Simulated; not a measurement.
# CdSe/CdS: band offsets and transmission through a thin layer

Wanted: offsets, T(E) and decay with thickness for CdSe/CdS. The lead is CdSe zinc blende(001) and the layer set into it CdS zinc blende(001), on a common net of side 4.384 Å (+0.0 % and +4.4 % against typed lattice constants near PBE's). Layer spacings come from each crystal relaxed along the normal on that net, and the joins take bond lengths estimated from both crystals. The first steps treat the bulk crystals alone. A measured valence offset exists (0.42 eV, CdSe higher) and is compared at the end.

Calculated with an electronic-structure code; PBE DFT, plane waves, PAW files, in the first sound run; inputs show where later runs differ.

### Step 1. Starting point

It takes space group I-4m2 (No. 119, tetragonal). Conventional cell: a = 4.384 Å, b = 4.384 Å, c = 5.758 Å, α = 90.00°, β = 90.00°, γ = 90.00°. Nearest to Cd lie 4 S at 2.62 Å. Nearest to S lie 4 Cd at 2.62 Å. Farther neighbours and most contacts between anions are not listed.

### Step 2. Relaxing along the normal, strain 0.0438, crystal CdS zinc blende(001)

The crystal is held to the common net and relaxed along the normal.

input.yaml reads:

```yaml
crystal:
  lattice:
    - [4.384, 0.0, 0.0]
    - [0.0, 4.384, 0.0]
    - [0.0, 0.0, 5.7580614198]
  atoms:
    - { symbol: Cd, position: [0.0, 0.0, 0.0] }
    - { symbol: S, position: [0.5, 0.0, 0.25] }
    - { symbol: Cd, position: [0.5, 0.5, 0.5] }
    - { symbol: S, position: [0.0, 0.5, 0.75] }
kpoints:
  mp_grid: { grid: [6, 6, 4] }
scf:
  occupations: { method: fixed }
  max_iter: 120
hamiltonian:
  xc: pbe
output: {}
relax:
  f_tol: 0.01
  max_steps: 40
  cell: { fix: [a, b, angles] }
```

Command:

```
$ dft run input.yaml --threads 4 --pin off --max-ram 10240MiB --backend cpu --events-out ev --progress --plain --runs-dir out
```

Numbers of over 12 decimals in the logs are rounded to 6 here.

Output:

```text
Engine: dft, aarch64-unknown-linux-gnu
Pseudopotentials: kind: paw
Pseudopotential: Cd, paw, valence charge 20, recommended cutoff 420 eV (normal), Cd.paw
Pseudopotential: S, paw, valence charge 6, recommended cutoff 420 eV (normal), S.paw
Functional definition: PBE
  parameter kappa = 0.804
  parameter beta = 0.066725
  exchange = pbe_x(kappa = kappa, mu = beta*pi^2/3)
  correlation = pbe_c(beta = beta)
Crystal: 4 atoms, lattice volume = 110.667 Å³
Basis set: ecut = 420 eV, 2163 PW (Γ), exchange–correlation on 60×60×80 points (8 copies of the dense FFT grid, shifted against one another)
Bands: 32, of which v1, the nominal top of the filled ones, is band 26 counted from 1 (25 counted from 0)
Symmetry: 16 space group operations
Space group: I-4m2 (ITA 119), of the structure as read, at distance tolerance 4.8e-5 Å
k-points: 30 of 144 (time reversal used)
Non-local potential: Cd, projectors of the file, l = 0: 3, l = 1: 2, l = 2: 2, l = 3: 1
Non-local potential: S, projectors of the file, l = 0: 2, l = 1: 2, l = 2: 2
PAW form: soft (Blöchl's): semilocal exchange-correlation on the pseudo side does not see the compensation charge
PAW one-centre angular grid: Cd, 590 points (default); XC on 64 Gauss nodes
PAW one-centre angular grid: S, 110 points (default); XC on 64 Gauss nodes
Initial density: superposition of atomic densities (neutral atoms: chi_scale 0, normalization atom), corrected by the library's trained network
Initial wavefunctions: pseudopotential atomic-orbital guess
Functional: x = pbe(κ = 0.804, μ = 0.219515), c = pbe(β = 0.066725)
SCF iter   1: F=—  HF=-18315.566466 eV  |F-HF|=—  |Δ(HF+E_count)|=         —  Δρ=6.89e-4  dr2=1.03e-3  ethr=1.77e-3  ⟨swp⟩=4.9  Hψ=3236  notcnv=0  defer=111
preconditioner: auto → Resta (q_TF=auto, 2.406 Å⁻¹)  ε∞=4.5  [insulator: Δε(μ)=0.760 eV  Ē_g=11.248 eV  n_scr=28 (ndim 8)  ℏωp=21.2 eV  f_vac=0.161  ε∞_Penn≈4.5]
SCF iter   2: F=—  HF=-18315.567586 eV  |F-HF|=—  |Δ(HF+E_count)|=   1.12e-3  Δρ=3.59e-4  dr2=2.35e-4  ethr=1.97e-6  ⟨swp⟩=2.0  Hψ=1800  notcnv=0  defer=120
SCF iter   3: F=—  HF=-18315.567630 eV  |F-HF|=—  |Δ(HF+E_count)|=   4.40e-5  Δρ=1.31e-4  dr2=1.49e-5  ethr=4.51e-7  ⟨swp⟩=2.0  Hψ=1480  notcnv=0  defer=54
automatic band count: iteration 3 solves 30 bands in place of 32: the levels show a gap, and the empty bands left out lie too high to hold charge; the band table lists the bands solved (type scf.n_extra_bands for more)
SCF iter   4: F=—  HF=-18315.567856 eV  |F-HF|=—  |Δ(HF+E_count)|=   2.26e-4  Δρ=5.43e-5  dr2=3.75e-6  ethr=2.86e-8  ⟨swp⟩=2.0  Hψ=1375  notcnv=0  defer=2
SCF iter   5: F=—  HF=-18315.567865 eV  |F-HF|=—  |Δ(HF+E_count)|=   9.47e-6  Δρ=1.80e-5  dr2=7.00e-7  ethr=7.21e-9  ⟨swp⟩=2.0  Hψ=1440  notcnv=0  defer=31
SCF iter   6: F=-18315.567866 eV  HF=-18315.567866 eV  |F-HF|=1.01e-7  |Δ(HF+E_count)|=   7.51e-7  Δρ=5.44e-6  dr2=5.24e-8  ethr=1.92e-10  ⟨swp⟩=3.0  Hψ=3398  notcnv=0
SCF 1 converged in 6 iterations: F = -18315.567866 eV  dr2 = 5.24e-8
  greatest PAW one-centre occupation: 1.000 electrons in one spin orbital (limit 2), on the Cd atom at site 2 (counted from 0), in its partial waves of l = 0
relax step   1: F+E_penalty+E_count = -18315.56786608 eV  Δ(F+E_penalty+E_count) = +0.000e0 eV  max|allowed force component| = 3.123e-17 eV/Å  Δτ_max = 0.0000 Å  P = -2.953 GPa  Ω = 110.667 Å³  fix = [a, b, alpha, beta, gamma]  reactions: a -3.443, b -3.443 GPa  (6 SCF iters, dr2 threshold 1.00e-7 eV, accepted)
Crystal: 4 atoms, lattice volume = 107.165 Å³
Basis set: ecut = 420 eV, 2099 PW (Γ), exchange–correlation on 60×60×80 points (8 copies of the dense FFT grid, shifted against one another)
Initial density: handed on by an earlier stage of this run
Initial wavefunctions: those handed on with the density
iter 1 solved again at ethr=3.24e-6 eV; its pass at ethr=3.10e-3 eV (dr2=1.68e-3 eV) is discarded
SCF iter   1: F=—  HF=-18315.595049 eV  |F-HF|=—  |Δ(HF+E_count)|=         —  Δρ=1.27e-3  dr2=1.79e-3  ethr=3.24e-6  ⟨swp⟩=2.5  Hψ=4606  notcnv=0  defer=58
automatic band count: iteration 1 solves 30 bands in place of 32: the levels show a gap, and the empty bands left out lie too high to hold charge; the band table lists the bands solved (type scf.n_extra_bands for more)
preconditioner: auto → Resta (q_TF=auto, 2.419 Å⁻¹)  ε∞=5.2  [insulator: Δε(μ)=0.804 eV  Ē_g=10.537 eV  n_scr=28 (ndim 8)  ℏωp=21.5 eV  f_vac=0.147  ε∞_Penn≈5.2]
SCF iter   2: F=—  HF=-18315.595032 eV  |F-HF|=—  |Δ(HF+E_count)|=   1.67e-5  Δρ=7.59e-4  dr2=7.00e-4  ethr=3.24e-6  ⟨swp⟩=1.2  Hψ=911  notcnv=0  defer=54
SCF iter   3: F=—  HF=-18315.595169 eV  |F-HF|=—  |Δ(HF+E_count)|=   1.36e-4  Δρ=1.59e-4  dr2=4.71e-5  ethr=1.35e-6  ⟨swp⟩=2.0  Hψ=1279  notcnv=0  defer=60
SCF iter   4: F=—  HF=-18315.595413 eV  |F-HF|=—  |Δ(HF+E_count)|=   2.44e-4  Δρ=6.44e-5  dr2=3.45e-6  ethr=9.06e-8  ⟨swp⟩=2.1  Hψ=1296  notcnv=0
SCF iter   5: F=—  HF=-18315.595420 eV  |F-HF|=—  |Δ(HF+E_count)|=   6.85e-6  Δρ=3.13e-5  dr2=7.13e-7  ethr=6.64e-9  ⟨swp⟩=2.1  Hψ=1521  notcnv=0  defer=2
SCF iter   6: F=-18315.595420 eV  HF=-18315.595420 eV  |F-HF|=1.70e-7  |Δ(HF+E_count)|=   3.98e-7  Δρ=6.47e-6  dr2=6.32e-8  ethr=7.69e-10  ⟨swp⟩=4.0  Hψ=2990  notcnv=0
SCF 2 converged in 6 iterations: F = -18315.595420 eV  dr2 = 6.32e-8
relax step   2: F+E_penalty+E_count = -18315.59542019 eV  Δ(F+E_penalty+E_count) = -2.755e-2 eV  max|allowed force component| = 1.136e-16 eV/Å  Δτ_max = 0.0000 Å  P = -1.709 GPa  Ω = 107.165 Å³  energy of the carried Pulay correction = +7.266e-4 eV  fix = [a, b, alpha, beta, gamma]  reactions: a -2.330, b -2.330 GPa  (6 SCF iters, dr2 threshold 4.00e-7 eV, accepted)
Crystal: 4 atoms, lattice volume = 106.080 Å³
iter 1 solved again at ethr=3.21e-7 eV; its pass at ethr=3.10e-3 eV (dr2=1.67e-4 eV) is discarded
SCF iter   1: F=—  HF=-18315.596956 eV  |F-HF|=—  |Δ(HF+E_count)|=         —  Δρ=4.03e-4  dr2=1.77e-4  ethr=3.21e-7  ⟨swp⟩=2.0  Hψ=4406  notcnv=0  defer=60
automatic band count: iteration 1 solves 30 bands in place of 32: the levels show a gap, and the empty bands left out lie too high to hold charge; the band table lists the bands solved (type scf.n_extra_bands for more)
preconditioner: auto → Resta (q_TF=auto, 2.423 Å⁻¹)  ε∞=5.2  [insulator: Δε(μ)=0.803 eV  Ē_g=10.570 eV  n_scr=28 (ndim 8)  ℏωp=21.6 eV  f_vac=0.144  ε∞_Penn≈5.2]
SCF iter   2: F=—  HF=-18315.597160 eV  |F-HF|=—  |Δ(HF+E_count)|=   2.04e-4  Δρ=2.41e-4  dr2=7.12e-5  ethr=3.21e-7  ⟨swp⟩=1.0  Hψ=902  notcnv=0  defer=60
SCF iter   3: F=—  HF=-18315.597176 eV  |F-HF|=—  |Δ(HF+E_count)|=   1.62e-5  Δρ=4.85e-5  dr2=3.63e-6  ethr=1.37e-7  ⟨swp⟩=2.0  Hψ=1440  notcnv=0  defer=60
SCF iter   4: F=-18315.597180 eV  HF=-18315.597179 eV  |F-HF|=4.50e-7  |Δ(HF+E_count)|=   3.46e-6  Δρ=1.98e-5  dr2=3.39e-7  ethr=7.69e-10  ⟨swp⟩=3.0  Hψ=3435  notcnv=0
SCF 3 converged in 4 iterations: F = -18315.597180 eV  dr2 = 3.39e-7
relax step   3: F+E_penalty+E_count = -18315.59717980 eV  Δ(F+E_penalty+E_count) = -1.760e-3 eV  max|allowed force component| = 3.123e-17 eV/Å  Δτ_max = 0.0000 Å  P = -1.284 GPa  Ω = 106.080 Å³  energy of the carried Pulay correction = +9.584e-4 eV  fix = [a, b, alpha, beta, gamma]  reactions: a -1.935, b -1.935 GPa  (4 SCF iters, dr2 threshold 4.00e-7 eV, accepted)
Initial wavefunctions: pseudopotential atomic-orbital guess (no wavefunctions were taken with the density)
iter 1 solved again at ethr=1.06e-7 eV; its pass at ethr=3.10e-3 eV (dr2=5.49e-5 eV) is discarded
SCF iter   1: F=—  HF=-18315.595978 eV  |F-HF|=—  |Δ(HF+E_count)|=         —  Δρ=1.11e-4  dr2=2.54e-6  ethr=1.06e-7  ⟨swp⟩=3.0  Hψ=5688  notcnv=0  defer=120
preconditioner: auto → Resta (q_TF=auto, 2.423 Å⁻¹)  ε∞=4.6  [insulator: Δε(μ)=0.799 eV  Ē_g=11.371 eV  n_scr=28 (ndim 8)  ℏωp=21.6 eV  f_vac=0.145  ε∞_Penn≈4.6]
SCF iter   2: F=—  HF=-18315.596194 eV  |F-HF|=—  |Δ(HF+E_count)|=   2.16e-4  Δρ=5.11e-5  dr2=5.82e-7  ethr=4.89e-9  ⟨swp⟩=2.0  Hψ=1462  notcnv=0  defer=107
SCF iter   3: F=—  HF=-18315.596195 eV  |F-HF|=—  |Δ(HF+E_count)|=   8.09e-7  Δρ=1.55e-5  dr2=7.46e-8  ethr=1.12e-9  ⟨swp⟩=2.2  Hψ=1235  notcnv=0  defer=107
SCF iter   4: F=—  HF=-18315.596195 eV  |F-HF|=—  |Δ(HF+E_count)|=   1.48e-7  Δρ=2.08e-6  dr2=8.42e-9  ethr=1.43e-10  ⟨swp⟩=2.2  Hψ=1381  notcnv=0  defer=107
SCF iter   5: F=—  HF=-18315.596195 eV  |F-HF|=—  |Δ(HF+E_count)|=   2.09e-8  Δρ=5.27e-7  dr2=3.75e-10  ethr=1.62e-11  ⟨swp⟩=2.0  Hψ=1441  notcnv=0  defer=107
SCF iter   6: F=-18315.596195 eV  HF=-18315.596195 eV  |F-HF|=3.64e-12  |Δ(HF+E_count)|=  7.39e-10  Δρ=1.54e-7  dr2=2.61e-11  ethr=1.00e-12  ⟨swp⟩=3.0  Hψ=3589  notcnv=0
SCF 4 converged in 6 iterations: F = -18315.596195 eV  dr2 = 2.61e-11
relax step   4: F+E_penalty+E_count = -18315.59619493 eV  Δ(F+E_penalty+E_count) = +9.849e-4 eV  max|allowed force component| = 2.689e-17 eV/Å  Δτ_max = 0.0000 Å  P = -1.285 GPa  Ω = 106.080 Å³  fix = [a, b, alpha, beta, gamma]  reactions: a -1.935, b -1.935 GPa  stress off target by 1.54e-2 GPa on what of the cell is left free  SCF on the basis re-selected at this cell (its energy is not comparable with the rows above)  (6 SCF iters)
basis re-selected at this cell: Δ(F+E_penalty+E_count) = +9.849e-4 eV, ΔP = -0.001 GPa vs the last step (what re-selecting the basis moved, of the pressure what is left beyond the Pulay correction that the steps carried, after the strain that the cell walked since its last selection, with what the two solves' SCF thresholds leave and, on support functions, any second-order correction that the steps lacked; it is no m [...]
SCF converged after 6 iterations
Free energy (F): -18315.596195 eV
Harris-Foulkes:  -18315.596195 eV  (|F-HF|=3.64e-12)
Internal energy: -18315.596195 eV  (E = F + TS)
E sigma→0 (E₀):  -18315.596195 eV
Fermi energy:    6.161976 eV
--- Per-component energies (eV) ---
  E_band       = -1052.254575
  E_kinetic    = 1220.500966
  E_local      = -8208.834392  (includes V_loc(G=0)·N_el)
  E_nonlocal   = 124.495733
  E_hartree    = 3759.536442
  E_xc         = -546.166138
  E_vxc        = -615.999630  (∫ρ·V_xc dr)
  E_paw        = -9367.997406  (= ΣΔE_a)
  E_vpaw       = -1091.490401  (= ΣTr[D̂ρ^β])
  E_aug_tail   = 0.000030  (compensation charges beyond the density's cutoff)
  E_ewald      = -5297.131429
  E_smearing   = -0.000000  (= −TS)
  E_closure    = -0.000000  (closes the sum)
  Σ components = -18315.596195   (vs F -18315.596195, Δ=0.00e0)
--- Forces (eV/Å), atoms counted from 1 ---
  atom   1  Cd     0.00000000     0.00000000    -0.00000000
  atom   2  S     -0.00000000    -0.00000000     0.00000000
  atom   3  Cd     0.00000000     0.00000000    -0.00000000
  atom   4  S     -0.00000000    -0.00000000     0.00000000
  max |Σ_I F_I| component: 2.43e-17 eV/Å
--- Stress (GPa, compression-positive) ---
       -1.934713      -0.000000      -0.000000
       -0.000000      -1.934713       0.000000
       -0.000000       0.000000       0.015426
  P = ⅓ Tr σ = -1.2847 GPa (-12.847 kbar)
--- Relaxed structure (3 steps of the walk, 3 accepted, 1 SCFs on fresh bases) ---
  F+E_penalty+E_count = -18315.59619493 eV   max|allowed force component| = 2.689e-17 eV/Å   (the final SCF, on the basis selected at the relaxed cell)
  cell:  # Å, volume = 106.0801 Å³
    - [4.384, 0.0, 0]
    - [0.0, 4.384, 0]
    - [0, 0, 5.519410]
  atoms:
    - { symbol: Cd, position: [0, 0, 0] }
    - { symbol: S, position: [0.5, 0, 0.25] }
    - { symbol: Cd, position: [0.5, 0.5, 0.5] }
    - { symbol: S, position: [0, 0.5, 0.75] }
```

Wall time 6.8 s (4 threads of Arm Neoverse V1, shared host); peak memory 0.4 GiB; 26 s of CPU time.

Step by step:

```
step  energy less that of the first step (eV)  largest force component (eV/Å)  pressure (GPa)  volume (Å³)
   1                                   0.0000                          0.0000           -2.95       110.67
   2                                  -0.0276                          0.0000           -1.71       107.16
   3                                  -0.0293                          0.0000           -1.28       106.08
  4*                                  -0.0283                          0.0000           -1.28       106.08
```

Relaxation steps marked * repeat the geometry before them on a plane-wave basis chosen anew for their cell, so energy and pressure can jump there.

Forces are held to the 16 operations that the run works with; a distortion that breaks them can't arise in this run.

```
conventional cell, symmetrised  before  after  change
                         a (Å)   4.384  4.384  +0.0 %
                         b (Å)   4.384  4.384  +0.0 %
                         c (Å)   5.758  5.519  -4.1 %
              volume (Å³/atom)   27.67  26.52  -4.1 %
```

The relaxed structure:

```cif
data_structure
_symmetry_space_group_name_H-M 'P 1'
_symmetry_Int_Tables_number 1
_cell_length_a 4.3840
_cell_length_b 4.3840
_cell_length_c 5.5194
_cell_angle_alpha 90.000
_cell_angle_beta 90.000
_cell_angle_gamma 90.000
_cell_volume 106.08
loop_
_atom_site_label
_atom_site_type_symbol
_atom_site_fract_x
_atom_site_fract_y
_atom_site_fract_z
_atom_site_occupancy
Cd1 Cd 0.00000 0.00000 0.00000 1
S2 S 0.50000 0.00000 0.25000 1
Cd3 Cd 0.50000 0.50000 0.50000 1
S4 S 0.00000 0.50000 0.75000 1
```

Numbers from this step:

- free energy: -18315.5962 eV
- Fermi energy: 6.162 eV
- pressure: -1.285 GPa

### Step 3. The bulk crystal and its band edges, strain 0.0438, crystal CdS zinc blende(001)

The band edges of this cell are searched, off the mesh as well.

input.yaml, as its differences from that of step 2:

```diff
@@ -4,3 +4,3 @@
     - [0.0, 4.384, 0.0]
-    - [0.0, 0.0, 5.7580614198]
+    - [0.0, 0.0, 5.5194100344]
   atoms:
@@ -12,2 +12,3 @@
   mp_grid: { grid: [6, 6, 4] }
+  band_path: { path: [VBM, CBM], npoints: 24 }
 scf:
@@ -17,6 +18,7 @@
   xc: pbe
-output: {}
-relax:
-  f_tol: 0.01
-  max_steps: 40
-  cell: { fix: [a, b, angles] }
+output:
+  eigenvalues: true
+checkpoint:
+  write: CdS.run
+  compress: false
+  write_wavefunctions: false
```

Output:

```text
[...]
Crystal: 4 atoms, lattice volume = 106.080 Å³
Basis set: ecut = 420 eV, 2099 PW (Γ)
Bands: 32, of which v1, the nominal top of the filled ones, is band 26 counted from 1 (25 counted from 0)
Symmetry: 16 space group operations
[...]
k-points: 30 of 144 (time reversal used)
[...]
SCF iter   1: F=—  HF=-18315.594972 eV  |F-HF|=—  |Δ(HF+E_count)|=         —  Δρ=6.39e-4  dr2=8.00e-4  ethr=1.77e-3  ⟨swp⟩=4.9  Hψ=3239  notcnv=0  defer=115
[...]
SCF iter   6: F=-18315.596298 eV  HF=-18315.596298 eV  |F-HF|=8.35e-8  |Δ(HF+E_count)|=   5.13e-7  Δρ=5.43e-6  dr2=4.37e-8  ethr=1.92e-10  ⟨swp⟩=6.1  Hψ=3957  notcnv=0
SCF 1 converged in 6 iterations: F = -18315.596298 eV  dr2 = 4.37e-8
[...]
NSCF: frozen V_eff on 40 k-points
[...]
SCF converged after 6 iterations
Free energy (F): -18315.596298 eV
[...]
Internal energy: -18315.596298 eV  (E = F + TS)
E sigma→0 (E₀):  -18315.596298 eV
Fermi energy:    6.161992 eV
[...]
--- Band table (eV; the first three rows and the last of 30) ---
  k-point 0: bands = [... 22 lower, 4.0863, 5.8938, 5.8938, 6.1620, 6.9615, 9.4842, 9.6123, 12.6029, ... 2 higher]
  k-point 1: bands = [... 22 lower, 4.3269, 5.1105, 5.5949, 5.5949, 8.1983, 9.7017, 9.8254, 11.7521, ... 2 higher]
  k-point 2: bands = [... 22 lower, 4.9328, 4.9328, 4.9328, 4.9328, 9.5097, 9.5097, 10.5300, 10.5300, ... 2 higher]
  k-point 29: bands = [... 22 lower, 4.0066, 4.0066, 4.1307, 4.1307, 11.3034, 11.3034, 11.7575, 11.7575, ... 2 higher]
```

Run time: 8.6 s. Hardware: 4 threads; peak memory 0.38 GiB; 33 s of CPU time.

In the SCF lines HF is the Harris–Foulkes energy and dr2 the Hartree energy of the density residual, in eV; the loop may stop once dr2 is under the threshold and the program's other checks hold. Hψ counts applications of the Hamiltonian.

This step gave:

- free energy: -18315.5963 eV
- gap on the k-mesh: 0.7995 eV
- gap on path: 0.7995 eV, by band count; negative where bands overlap
- edge places on path: 0, 0 1/A along the path

Levels at VBM (eV): -7.67, -7.67, -7.62, -7.51, -7.38, -7.38, -7.30, -7.26, -7.20, -6.77, -3.37, -2.08, -2.08, -0.27, -0.27, 0.00, 0.80, 3.32, 3.45, 6.44, 6.44, 6.44.

The searched edges give 0.800 eV, as on the mesh.

(Part 1 of 5 ends here.)

[Logs are printed without paths, hosts, clocks, repeated set-up lines and the standing remarks that a program may print on its own settings, such as how far it seeks lower states.]

[Hosts, paths, dates, database ids (printed as entryN), source tags and the programs' standing remarks are cut or masked in the printed files.]
